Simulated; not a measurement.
# Phonon-limited resistivity of B2-ordered MoW at 100 K: the departure from the linear law

## Problem

Well above its phonon temperatures, a clean metal has a resistivity proportional to temperature. A designer of a cooled conductor may be tempted to extend that line downwards, but it fails once part of the phonon spectrum freezes out. How large is the failure at 100 K?

The metal here is MoW in the B2 (CsCl) ordering, one Mo and one W atom in a cubic cell. It is a hypothetical compound: the real elements mix as a disordered body-centred cubic solid solution. The transport coupling between electrons and phonons has been computed and cut into five energy bins.

| quantity | symbol | value | unit | origin |
| --- | --- | --- | --- | --- |
| Drude plasma energy | $\hbar\omega_p$ | 6.291 | eV | computed [1] |
| temperature | $T$ | 100 | K | chosen condition |
| share of the transport coupling from phonons between 0.0 and 6.5 meV | $\lambda_1$ | 0.00221 | – | computed [1] |
| their root-mean-square energy | $\hbar\omega_1$ | 5.39 | meV | computed [1] |
| share of the transport coupling from phonons between 6.5 and 13.0 meV | $\lambda_2$ | 0.0159 | – | computed [1] |
| their root-mean-square energy | $\hbar\omega_2$ | 10.6 | meV | computed [1] |
| share of the transport coupling from phonons between 13.0 and 19.5 meV | $\lambda_3$ | 0.0836 | – | computed [1] |
| their root-mean-square energy | $\hbar\omega_3$ | 15.9 | meV | computed [1] |
| share of the transport coupling from phonons between 19.5 and 26.0 meV | $\lambda_4$ | 0.130 | – | computed [1] |
| their root-mean-square energy | $\hbar\omega_4$ | 22.3 | meV | computed [1] |
| share of the transport coupling from phonons between 26.0 and 32.4 meV | $\lambda_5$ | 0.0793 | – | computed [1] |
| their root-mean-square energy | $\hbar\omega_5$ | 29.4 | meV | computed [1] |
| meshes of the full calculation: k mesh of the density; phonon wavevectors solved; fine mesh of the Fermi-surface sums (the scattering mesh) | $\text{meshes}$ | 9×9×9; 3×3×3; 12×12×12 | – | computed [1] |
| mean resistivity at 300 K on a scattering mesh of half the divisions, relative to the full mesh (a gauge of the mesh error) | $\delta_{mesh}$ | −0.55 | % | computed [1] |

[1] Computed: unnamed code, DFT PBE, scalar-relativistic, plane waves, PAW.

Constants: $k_B$ = 8.6173×10⁻⁵ eV/K; $\varepsilon_0$ = 8.8542×10⁻¹² F/m; $\hbar$ = 6.5821×10⁻¹⁶ eV s.

1. Starting from the Boltzmann equation, derive the resistivity for a rigidly shifted Fermi surface, and reduce the phonon spectrum to Einstein modes.
2. Find how much of each mode's scattering survives at 100 K.
3. Evaluate the resistivity and its ratio to the linear law.
4. Decide whether the Einstein modes or the rigid shift limits the result.

## From the Boltzmann equation to a scattering rate

Let $\sum_k$ sum over bands and spins and average over the Brillouin zone, and let $V$ be the cell volume. Write the disturbed occupation as $f_k=f_0-\phi_k\,\partial f_0/\partial\varepsilon$. In a field $E$ along $x$, with the phonons kept in equilibrium, the linearised equation for electrons of charge $-e$ is

$$-eE\,v_x\left(-\frac{\partial f_0}{\partial\varepsilon}\right)=\frac{1}{k_BT}\sum_{k'}P_{kk'}(\phi_k-\phi_{k'}),$$

where $P_{kk'}=P_{k'k}$ is the equilibrium transition rate.

The first approximation is the rigid shift, $\phi_k=c\,v_x$. Multiply by $v_x$, sum over $k$, and use the symmetry of $P$. With $S=\sum_k v_x^2\,\delta(\varepsilon_k-E_F)$ this gives

$$c=-eE\tau,\qquad \frac1\tau=\frac{1}{2k_BT\,S}\sum_{kk'}P_{kk'}(v_x-v_x')^2 .$$

The current density is $-(e/V)\,cS$, so

$$\sigma=\varepsilon_0\omega_p^2\tau,\qquad \omega_p^2=\frac{e^2S}{\varepsilon_0V}.$$

The golden rule supplies $P$. Absorption and emission are reverse processes and contribute equally to the double sum, so absorption is counted twice. The second approximation is that velocities and matrix elements $g$ keep their Fermi-surface values over a phonon energy. The remaining energy integral follows from $f(\varepsilon)[1-f(\varepsilon+\hbar\omega)]=(n+1)[f(\varepsilon)-f(\varepsilon+\hbar\omega)]$, with $n$ the Bose occupation:

$$\int d\varepsilon\,f(\varepsilon)[1-f(\varepsilon+\hbar\omega)]=\hbar\omega\,(n+1).$$

Absorption brings another factor $n$, and $n(n+1)=1/[4\sinh^2(x/2)]$ with $x=\hbar\omega/k_BT$. Define

$$\alpha^2F_{tr}(\omega)=\frac{1}{2\hbar S}\sum_{kk'\nu}|g_{kk'\nu}|^2(v_x-v_x')^2\,\delta(\varepsilon_k-E_F)\,\delta(\varepsilon_{k'}-E_F)\,\delta(\omega-\omega_\nu).$$

Then

$$\frac1\tau=\frac{4\pi}{k_BT}\int d\omega\,\alpha^2F_{tr}\,\frac{\hbar\omega}{4\sinh^2(x/2)}=\frac{4\pi k_BT}{\hbar}\int\frac{d\omega}{\omega}\,\alpha^2F_{tr}\left[\frac{x/2}{\sinh(x/2)}\right]^2 .$$

The third approximation replaces each bin by a delta function carrying $\lambda_i=2\int_i\alpha^2F_{tr}\,d\omega/\omega$:

$$\frac{\hbar}{\tau}=2\pi k_BT\sum_i\lambda_i g_i,\qquad g_i=\left[\frac{x_i/2}{\sinh(x_i/2)}\right]^2 .$$

The weight $g_i$ is the Einstein heat-capacity function. It tends to 1 for small $x_i$, which gives the linear law with $\lambda_{tr}=\sum_i\lambda_i$, and to $x_i^2e^{-x_i}$ for a frozen mode.

## Which phonons still scatter

The thermal energy is

$$k_BT=8.6173\times10^{-5}\ \text{eV/K}\times100\ \text{K}\times10^3\ \text{meV/eV}=8.617\ \text{meV}.$$

For the first bin, $x_1/2=5.39/(2\times8.617)=0.3128$. The five weights are

$$g_1=\left(\frac{0.3128}{0.3179}\right)^2=0.968$$

$$g_2=\left(\frac{0.6151}{0.6546}\right)^2=0.883$$

$$g_3=\left(\frac{0.9226}{1.059}\right)^2=0.759$$

$$g_4=\left(\frac{1.294}{1.686}\right)^2=0.589$$

$$g_5=\left(\frac{1.706}{2.662}\right)^2=0.411$$

The effective coupling at 100 K is the weighted sum. Its first three terms together give 0.07963:

$$\lambda_{eff}=\sum_i\lambda_i g_i=0.07963+0.130\times0.589+0.0793\times0.411=0.189.$$

Without the weights,

$$\lambda_{tr}=0.00221+0.0159+0.0836+0.130+0.0793=0.311.$$

About four fifths of the lost coupling belongs to the two bins above 19.5 meV. The two softest bins supply less than a tenth of what remains, so 100 K is not yet a temperature at which long-wave phonons rule the resistivity.

## Resistivity and the linear law

The scattering rate, as an energy, is

$$\frac{\hbar}{\tau}=2\pi\times8.617\ \text{meV}\times0.189=10.23\ \text{meV}.$$

Inverting the Drude form gives

$$\rho=\frac{\hbar\,(\hbar/\tau)}{\varepsilon_0(\hbar\omega_p)^2}=\frac{6.5821\times10^{-16}\ \text{eV s}\times10.23\times10^{-3}\ \text{eV}}{8.8542\times10^{-12}\ \text{F/m}\times(6.291\ \text{eV})^2}.$$

The electronvolts cancel and s·m/F is Ω m. With $10^8$ µΩ cm to the Ω m, $\rho=1.92$ µΩ cm.

The linear law has the same prefactor with every $g_i=1$, so

$$\frac{\rho}{\rho_{lin}}=\frac{\lambda_{eff}}{\lambda_{tr}}=\frac{0.189}{0.311}=0.608.$$

In this model the resistivity at 100 K has fallen about 39 % below the linear law.

## Einstein modes or rigid shift?

| quantity | estimate | reference | unit | estimate less reference |
| --- | --- | --- | --- | --- |
| resistivity at 100 K | 1.92 | 1.66 (a) | µΩ cm | +0.260 (+15.7 %) |
| resistivity at 100 K, against the run's own lowest-order value | 1.92 | 1.92 (a) | µΩ cm | 0 (+0.0 %) |

(a) Full calculation, as in [1].

Both references are calculations on the same electrons and phonons. The lowest-order value uses the formula derived above with the uncut spectrum, and the five modes reproduce it to the digits given. The binning is therefore harmless at this temperature, and the excess of 15.7 % over the full solution belongs to the lowest-order solution, chiefly to its rigid shift.

For the rigid shift, the sign of the error is required by the mathematics. Write the Boltzmann equation as $C\phi=X$, with $C$ symmetric and non-negative. For any trial function $\phi_t$, the Cauchy–Schwarz inequality gives

$$\frac{\langle\phi_t|X\rangle^2}{\langle\phi_t|C\phi_t\rangle}\le\langle\phi|C\phi\rangle=\langle\phi|X\rangle .$$

The right side is proportional to the true conductivity and the left side to the variational one, so the trial resistivity can only be too high. The main phonons carry more than twice $k_BT$, so scattering depends strongly on an electron's energy within the thermal layer, and it also varies over the Fermi surface. The true distribution adapts to both; a rigid shift cannot.

Held against the linear law drawn here, the full solution at 100 K retains only a little over half. Part of that gap belongs to the line, which is itself a rigid-shift result and lies too high. Against a line through the origin and its own high-temperature values, the full calculation lies roughly 40 % low at 100 K, close to the model's figure. The simple model thus predicts the departure from the linear law better than the resistivity itself.

The Einstein modes themselves fail on further cooling. Near 10 K even the lowest is largely frozen and the sum dies exponentially, while a real crystal still has acoustic phonons of lower energy. A real Mo–W alloy also has a resistivity from disorder, which does not vanish on cooling and must be added before any use in design.

## The input that limits the accuracy

The plasma energy and any common factor in the $\lambda_i$ cancel from $\rho/\rho_{lin}$. What remains is chiefly the phonon energies, through

$$\frac{d\ln g_i}{d\ln\omega_i}=2\left[1-\frac{x_i}{2}\coth\frac{x_i}{2}\right],$$

which is about $-1$ for the strongest bin and also about $-1$ averaged over the sum. If all phonon energies were wrong by, say, 3 %, the ratio would shift by about 3 % of its value.

The resistivity itself is more sensitive. At fixed electronic forces, $|g|^2$ follows the squared zero-point amplitude, proportional to $1/\omega$, and the definition of $\lambda_i$ adds another $1/\omega$. With the thermal weight, $\rho$ varies roughly as $\omega^{-3}$ when all phonon energies are scaled together, so the same 3 % becomes nearly a tenth. It also varies as $(\hbar\omega_p)^{-2}$, where the neglect of spin–orbit coupling in these heavy atoms can matter by some per cent. The mesh gauge in the table holds for 300 K; at 100 K the full solution still moves by about 4 % between the two finest scattering meshes, which is well below its gap to the rigid shift.

Measured cost of this study's runs, whether or not they are used above (PBE, MoW, 2 atoms, cutoff 420 eV), all on 4 threads of Intel Xeon Platinum 8375C at 2.90GHz (Ice Lake), shared host:

| run | k-mesh | q-mesh | dense mesh | wall time |
| --- | --- | --- | --- | --- |
| cell relaxation | 10×10×10 | – | – | 2.7 s |
| DFPT phonons and electron-phonon coupling | 9×9×9 | 3×3×3 | 12×12×12 | 2.4 min |
